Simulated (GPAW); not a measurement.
# Alpha-In2S3 ferroelectric layer monolayer: work function by functional and basis

Wanted: work functions and dipole of alpha-In2S3 ferroelectric layer monolayer, with the cost of each level. Where a layer proves gapped, the work function hangs on where the smearing puts the Fermi level, and the band edges take its place.

Main program and level: GPAW 26.7.0; GPAW, PAW setups; layer in a repeated cell with vacuum, relaxation of atoms and in-plane cell, in the first sound run; inputs show where later runs differ.

Report form: the programs' logs are mostly left out.

**1. The starting structure**

The cell holds 5 atoms: 3 S and 2 In. Its edges and angles: a = 3.940 Å, b = 3.940 Å, c = 20.625 Å, α = 90.0°, β = 90.0°, γ = 120.0°. Vacuum lies along c.

**2. Relaxation**

The atoms are relaxed first, since the surface dipole, and with it the work function, follows the positions of the outer layers.

run.py

```python
import json
import numpy as np
from ase import Atoms
from ase.filters import FrechetCellFilter
from ase.optimize import BFGS
from gpaw import GPAW, PW

slab = Atoms(
    ['S', 'In', 'S', 'In', 'S'],
    positions=[
        [0.00000, 0.00000, 7.00000],
        [-0.00000, 2.27476, 8.23837],
        [-0.00000, 2.27476, 10.70837],
        [1.97000, 1.13738, 12.37507],
        [0.00000, 0.00000, 13.62507]],
    cell=[[3.94, 0.0, 0.0], [-1.97, 3.41214, 0.0], [0.0, 0.0, 20.6251]],
    pbc=[True, True, True])

slab.calc = GPAW(mode=PW(600), xc='PBE', kpts={'size': (9, 9, 1), 'gamma': True},
                 occupations={'name': 'fermi-dirac', 'width': 0.05}, nbands='160%',
                 convergence={'density': 1e-05}, maxiter=200,
                 symmetry={'tolerance': 1e-3}, txt='slab.txt')
result = {}
# The in-plane cell is free; stress needs a cell that repeats along all three vectors
path = []
opt = BFGS(FrechetCellFilter(slab, mask=[1, 1, 0, 0, 0, 1]), maxstep=0.2)
opt.attach(lambda: path.append((slab.get_potential_energy(), slab.positions.tolist(), slab.get_forces().tolist())))
result['relaxed'] = bool(opt.run(fmax=0.02, steps=45))
result['path'] = path
result['cell'] = slab.cell.tolist()
print('in-plane lattice', slab.cell.cellpar().round(4)[[0, 1, 5]])
energy = slab.get_potential_energy()
fermi = slab.calc.get_fermi_level()
v = slab.calc.get_electrostatic_potential().mean((0, 1)) - fermi
n = slab.calc.get_pseudo_density().mean((0, 1))
L = slab.cell[2, 2]
z = np.arange(len(v)) * L / len(v)
low, high = slab.positions[:, 2].min(), slab.positions[:, 2].max()
below, above = np.interp([low - 4.8, high + 4.8], z, v)
slopes = [np.interp(x, z, np.gradient(v, z)) for x in (low - 4.8, high + 4.8)]
eps = np.array([[slab.calc.get_eigenvalues(k, s) for k in range(len(slab.calc.get_ibz_k_points()))]
                for s in range(slab.calc.get_number_of_spins())]) - fermi
top, bottom = eps[eps < 0].max(), eps[eps > 0].min()
dipole = slab.get_dipole_moment()[2]
print(f'energy {energy:.4f} eV, Fermi level {fermi:.4f} eV, dipole {dipole:.5f} e A')
print(f'potential 4.8 A off the faces, from the Fermi level: lower {below:.4f} eV, upper {above:.4f} eV')
print(f'slope of the potential there: lower {slopes[0]:.5f}, upper {slopes[1]:.5f} eV/A')
print(f'nearest levels on the mesh: {top:.4f} and {bottom:.4f} eV')
print('magnetic moment', round(slab.get_magnetic_moment(), 3))
result.update(energy=energy, fermi=fermi, dipole=dipole, below=below, above=above, slopes=slopes, edges=[top, bottom],
              z=z.tolist(), v=v.tolist(), n=n.tolist(), positions=slab.positions.tolist(),
              forces=slab.get_forces(apply_constraint=False).tolist(), moments=slab.get_magnetic_moments().tolist())
json.dump(result, open('result.json', 'w'))
```

Started as:

```bash
> OMP_NUM_THREADS=1 OPENBLAS_NUM_THREADS=1 python run.py
```

Run time: 18 min. Hardware: 1 thread of Arm Neoverse V1, shared host; peak memory 0.48 GiB.

This step gave:

- dipole along the normal: -0.1723 e·Å
- levels nearest the Fermi level on the mesh: -0.6672, 0.5282 eV from the Fermi level

Table of electrostatic potential energy of an electron (without an applied field's), less the Fermi level, planar mean by z:

| z (Å) | electrostatic potential energy of an electron (without an applied field's), less the Fermi level, planar mean (eV) |
| --- | --- |
| 0.0 | 5.68 |
| 0.5 | 5.63 |
| 1.0 | 5.57 |
| 1.5 | 5.51 |
| 2.0 | 5.46 |
| 2.5 | 5.40 |
| 3.0 | 5.34 |
| 3.5 | 5.29 |
| 4.0 | 5.23 |
| 4.5 | 5.16 |
| 5.0 | 5.07 |
| 5.5 | 4.84 |
| 6.0 | 3.95 |
| 6.5 | 0.117 |
| 7.0 | -11.0 |
| 7.5 | -9.63 |
| 8.0 | -11.9 |
| 8.5 | -11.8 |
| 9.0 | -2.06 |
| 9.5 | 2.27 |
| 10.0 | 1.26 |
| 10.5 | -7.75 |
| 11.0 | -5.91 |
| 11.5 | -1.83 |
| 12.0 | -8.94 |
| 12.5 | -11.6 |
| 13.0 | -6.47 |
| 13.5 | -11.4 |
| 14.0 | -1.18 |
| 14.5 | 4.61 |
| 15.0 | 5.94 |
| 15.5 | 6.18 |
| 16.0 | 6.19 |
| 16.5 | 6.15 |
| 17.0 | 6.09 |
| 17.5 | 6.04 |
| 18.0 | 5.98 |
| 18.5 | 5.92 |
| 19.0 | 5.87 |
| 19.5 | 5.81 |
| 20.0 | 5.75 |
| 20.5 | 5.70 |

Table of pseudo valence density, planar mean by z:

z (Å), pseudo valence density, planar mean (e/Å³) and a bar:
```
      3.5       0.00 
      4.0       0.00 
      4.5       0.00 
      5.0       0.00 
      5.5       0.01 
      6.0       0.06 ##
      6.5       0.20 #######
      7.0       0.29 ##########
      7.5       0.43 ##############
      8.0       0.78 ##########################
      8.5       0.78 ##########################
      9.0       0.19 ######
      9.5       0.11 ####
     10.0       0.20 #######
     10.5       0.29 ##########
     11.0       0.33 ###########
     11.5       0.27 #########
     12.0       0.64 #####################
     12.5       0.90 ##############################
     13.0       0.44 ###############
     13.5       0.30 ##########
     14.0       0.25 #########
     14.5       0.09 ###
     15.0       0.02 #
     15.5       0.00 
     16.0       0.00 
     16.5       0.00 
     17.0       0.00
```

The relaxation lowered the energy of the cell by 0.0744 eV (energies extrapolated to zero smearing; the optimiser's log prints free energies). The largest force left on a free atom is 0.013 eV/Å.

**3. Plane waves, PBE**

The work function is the vacuum plateau of the electrostatic potential less the Fermi level; a dipole layer lets the two faces have plateaus of their own.

This step: GPAW, PAW setups; slab in vacuum (GPAW 26.7.0).

The cell differs from the one that the last finished run ended in (c 20.625 → 20.383 Å).

run.py, as its differences from that of step 2:

```diff
@@ -3,4 +3,2 @@
 from ase import Atoms
-from ase.filters import FrechetCellFilter
-from ase.optimize import BFGS
 from gpaw import GPAW, PW
@@ -11,22 +9,15 @@
         [0.00000, 0.00000, 7.00000],
-        [-0.00000, 2.27476, 8.23837],
-        [-0.00000, 2.27476, 10.70837],
-        [1.97000, 1.13738, 12.37507],
-        [0.00000, 0.00000, 13.62507]],
-    cell=[[3.94, 0.0, 0.0], [-1.97, 3.41214, 0.0], [0.0, 0.0, 20.6251]],
-    pbc=[True, True, True])
+        [-0.00000, 2.26430, 8.14287],
+        [-0.00000, 2.26430, 10.55249],
+        [1.96095, 1.13215, 12.17722],
+        [0.00000, 0.00000, 13.38311]],
+    cell=[[3.92189, 0.0, 0.0], [-1.96095, 3.39646, 0.0], [0.0, 0.0, 20.3831]],
+    pbc=[True, True, False])
 
-slab.calc = GPAW(mode=PW(600), xc='PBE', kpts={'size': (9, 9, 1), 'gamma': True},
+slab.calc = GPAW(mode=PW(400), xc='PBE', kpts={'size': (9, 9, 1), 'gamma': True},
                  occupations={'name': 'fermi-dirac', 'width': 0.05}, nbands='160%',
                  convergence={'density': 1e-05}, maxiter=200,
+                 poissonsolver={'dipolelayer': 'xy'},
                  symmetry={'tolerance': 1e-3}, txt='slab.txt')
 result = {}
-# The in-plane cell is free; stress needs a cell that repeats along all three vectors
-path = []
-opt = BFGS(FrechetCellFilter(slab, mask=[1, 1, 0, 0, 0, 1]), maxstep=0.2)
-opt.attach(lambda: path.append((slab.get_potential_energy(), slab.positions.tolist(), slab.get_forces().tolist())))
-result['relaxed'] = bool(opt.run(fmax=0.02, steps=45))
-result['path'] = path
-result['cell'] = slab.cell.tolist()
-print('in-plane lattice', slab.cell.cellpar().round(4)[[0, 1, 5]])
 energy = slab.get_potential_energy()
```

The job ended after 46 s (1 thread; peak memory 0.23 GiB).

Numbers from this step:

| Quantity | Value |
| --- | --- |
| dipole along the normal | -0.1072 e·Å |
| levels nearest the Fermi level on the mesh | -0.6440, 0.5061 eV from the Fermi level |
| upper work function | 6.410 eV |
| lower work function | 4.956 eV |
| upper ionisation energy | 7.054 eV |

The electrostatic potential energy of an electron (without an applied field's), less the Fermi level, planar mean by z:

| z (Å) | electrostatic potential energy of an electron (without an applied field's), less the Fermi level, planar mean (eV) |
| --- | --- |
| 0.0 | 5.68 |
| 0.5 | 4.96 |
| 1.0 | 4.96 |
| 1.5 | 4.96 |
| 2.0 | 4.96 |
| 2.5 | 4.96 |
| 3.0 | 4.96 |
| 3.5 | 4.95 |
| 4.0 | 4.95 |
| 4.5 | 4.94 |
| 5.0 | 4.88 |
| 5.5 | 4.61 |
| 6.0 | 3.30 |
| 6.5 | -2.26 |
| 7.0 | -13.0 |
| 7.5 | -8.86 |
| 8.0 | -13.5 |
| 8.5 | -8.98 |
| 9.0 | -0.314 |
| 9.5 | 2.58 |
| 10.0 | -0.352 |
| 10.5 | -9.96 |
| 11.0 | -3.57 |
| 11.5 | -2.88 |
| 12.0 | -11.4 |
| 12.5 | -9.63 |
| 13.0 | -7.36 |
| 13.5 | -9.84 |
| 14.0 | 1.27 |
| 14.5 | 5.27 |
| 15.0 | 6.17 |
| 15.5 | 6.36 |
| 16.0 | 6.40 |
| 16.5 | 6.41 |
| 17.0 | 6.41 |
| 17.5 | 6.41 |
| 18.0 | 6.41 |
| 18.5 | 6.41 |
| 19.0 | 6.41 |
| 19.5 | 6.41 |
| 20.0 | 6.36 |

The pseudo valence density, planar mean by z:

| z (Å) | pseudo valence density, planar mean (e/Å³) |
| --- | --- |
| 0.00 | 0 |
| 0.64 | 0 |
| 1.06 | 0 |
| 1.70 | 0 |
| 2.12 | 1.0e-6 |
| 2.76 | 4.3e-6 |
| 3.18 | 1.5e-5 |
| 3.82 | 1.1e-4 |
| 4.46 | 7.4e-4 |
| 4.88 | 0.00271 |
| 5.52 | 0.0197 |
| 5.95 | 0.0715 |
| 6.58 | 0.278 |
| 7.01 | 0.300 |
| 7.64 | 0.533 |
| 8.28 | 0.931 |
| 8.71 | 0.278 |
| 9.34 | 0.104 |
| 9.77 | 0.170 |
| 10.40 | 0.283 |
| 10.83 | 0.326 |
| 11.47 | 0.284 |
| 11.89 | 0.682 |
| 12.53 | 0.663 |
| 13.16 | 0.365 |
| 13.59 | 0.292 |
| 14.23 | 0.127 |
| 14.65 | 0.0376 |
| 15.29 | 0.00520 |
| 15.71 | 0.00139 |
| 16.35 | 2.0e-4 |
| 16.99 | 2.8e-5 |
| 17.41 | 8.0e-6 |
| 18.05 | 1.2e-6 |
| 18.47 | 0 |
| 19.11 | 0 |
| 19.53 | 0 |
| 20.17 | 0 |

The layer is gapped, so the Fermi level lies somewhere inside the gap, set by smearing and numerics, and these work functions are no property of the material; the band edges below the vacuum level are. The potential is flat to 1.2e-4 eV/Å where it is read, so the vacuum is wide enough.

**4. OptPBE vdW: xc = "optPBE-vdW"**

The same geometry under optPBE-vdW, to see how far the functional moves the levels against the vacuum (the van der Waals functionals take revPBE setups).

run.py, as its differences from that of step 3:

```diff
@@ -16,3 +16,3 @@
 
-slab.calc = GPAW(mode=PW(400), xc='PBE', kpts={'size': (9, 9, 1), 'gamma': True},
+slab.calc = GPAW(mode=PW(400), xc='optPBE-vdW', kpts={'size': (9, 9, 1), 'gamma': True},
                  occupations={'name': 'fermi-dirac', 'width': 0.05}, nbands='160%',
```

Run time: 62 s. Hardware: 1 thread; peak memory 0.42 GiB.

Numbers from this step:

| Property | Result |
| --- | --- |
| dipole along the normal | -0.1080 e·Å |
| levels nearest the Fermi level on the mesh | -0.6472, 0.5126 eV from the Fermi level |
| upper work function | 6.640 eV |
| lower work function | 5.175 eV |
| upper ionisation energy | 7.288 eV |

Table of electrostatic potential energy of an electron (without an applied field's), less the Fermi level, planar mean by z:

```
z (Å)  electrostatic potential energy of an electron (without an applied field's), less the Fermi level, planar mean (eV)
  0.0                                                                                                                5.91
  0.5                                                                                                                5.18
  1.0                                                                                                                5.18
  1.5                                                                                                                5.18
  2.0                                                                                                                5.18
  2.5                                                                                                                5.18
  3.0                                                                                                                5.18
  3.5                                                                                                                5.17
  4.0                                                                                                                5.17
  4.5                                                                                                                5.15
  5.0                                                                                                                5.08
  5.5                                                                                                                4.78
  6.0                                                                                                                3.44
  6.5                                                                                                               -2.17
  7.0                                                                                                               -12.9
  7.5                                                                                                               -8.82
  8.0                                                                                                               -13.5
  8.5                                                                                                               -8.97
  9.0                                                                                                              -0.323
  9.5                                                                                                                2.58
 10.0                                                                                                              -0.307
 10.5                                                                                                               -9.91
 11.0                                                                                                               -3.56
 11.5                                                                                                               -2.90
 12.0                                                                                                               -11.4
 12.5                                                                                                               -9.62
 13.0                                                                                                               -7.33
 13.5                                                                                                               -9.77
 14.0                                                                                                                1.38
 14.5                                                                                                                5.43
 15.0                                                                                                                6.37
 15.5                                                                                                                6.58
 16.0                                                                                                                6.63
 16.5                                                                                                                6.64
 17.0                                                                                                                6.64
 17.5                                                                                                                6.64
 18.0                                                                                                                6.64
 18.5                                                                                                                6.64
 19.0                                                                                                                6.64
 19.5                                                                                                                6.64
 20.0                                                                                                                6.59
```

Table of pseudo valence density, planar mean by z:

| z (Å) | pseudo valence density, planar mean (e/Å³) |
| --- | --- |
| 0.00 | 0 |
| 0.64 | 0 |
| 1.06 | 0 |
| 1.70 | 0 |
| 2.12 | 1.3e-6 |
| 2.76 | 6.2e-6 |
| 3.18 | 2.2e-5 |
| 3.82 | 1.4e-4 |
| 4.46 | 8.7e-4 |
| 4.88 | 0.00298 |
| 5.52 | 0.0201 |
| 5.95 | 0.0716 |
| 6.58 | 0.278 |
| 7.01 | 0.299 |
| 7.64 | 0.532 |
| 8.28 | 0.932 |
| 8.71 | 0.278 |
| 9.34 | 0.103 |
| 9.77 | 0.170 |
| 10.40 | 0.284 |
| 10.83 | 0.326 |
| 11.47 | 0.283 |
| 11.89 | 0.681 |
| 12.53 | 0.662 |
| 13.16 | 0.365 |
| 13.59 | 0.292 |
| 14.23 | 0.127 |
| 14.65 | 0.0380 |
| 15.29 | 0.00554 |
| 15.71 | 0.00159 |
| 16.35 | 2.5e-4 |
| 16.99 | 3.9e-5 |
| 17.41 | 1.1e-5 |
| 18.05 | 1.6e-6 |
| 18.47 | 0 |
| 19.11 | 0 |
| 19.53 | 0 |
| 20.17 | 0 |

Force by atom:

```
atom  x (eV/Å)  y (eV/Å)  z (eV/Å)   size
  S1     0.000     0.000    -0.211  0.211
 In2     0.000     0.000     0.033  0.033
  S3     0.000     0.000    -0.017  0.017
 In4     0.000     0.000    -0.010  0.010
  S5     0.000     0.000     0.205  0.205
```

The highest filled level lies 0.647 eV under the Fermi level, so the ionisation energy from the upper face is 6.640 + 0.647 = 7.288 eV, against 7.054 eV in the base run.

**5. Self-consistent run: xc = "vdW-DF2"**

The same geometry under vdW-DF2, to see how far the functional moves the levels against the vacuum (the van der Waals functionals take revPBE setups).

run.py, as its differences from that of step 4:

```diff
@@ -16,3 +16,3 @@
 
-slab.calc = GPAW(mode=PW(400), xc='optPBE-vdW', kpts={'size': (9, 9, 1), 'gamma': True},
+slab.calc = GPAW(mode=PW(400), xc='vdW-DF2', kpts={'size': (9, 9, 1), 'gamma': True},
                  occupations={'name': 'fermi-dirac', 'width': 0.05}, nbands='160%',
```

Run time: 62 s. Hardware: 1 thread; peak memory 0.42 GiB.

Numbers from this step:

```yaml
dipole_along_the_normal: -0.1050 e·Å
levels_nearest_the_fermi_level_on_the_mesh: -0.6051, 0.4727 eV from the Fermi level
upper_work_function: 6.821 eV
lower_work_function: 5.397 eV
upper_ionisation_energy: 7.426 eV
```

The highest filled level lies 0.605 eV under the Fermi level, so the ionisation energy from the upper face is 6.821 + 0.605 = 7.426 eV, against 7.054 eV in the base run.

[end of part 1 of 2]

[Logs are printed without paths, hosts, clocks, repeated set-up lines and the standing remarks that a program may print on its own settings, such as how far it seeks lower states.]

[Hosts, paths, dates, database ids (printed as entryN), source tags and the programs' standing remarks are cut or masked in the printed files.]
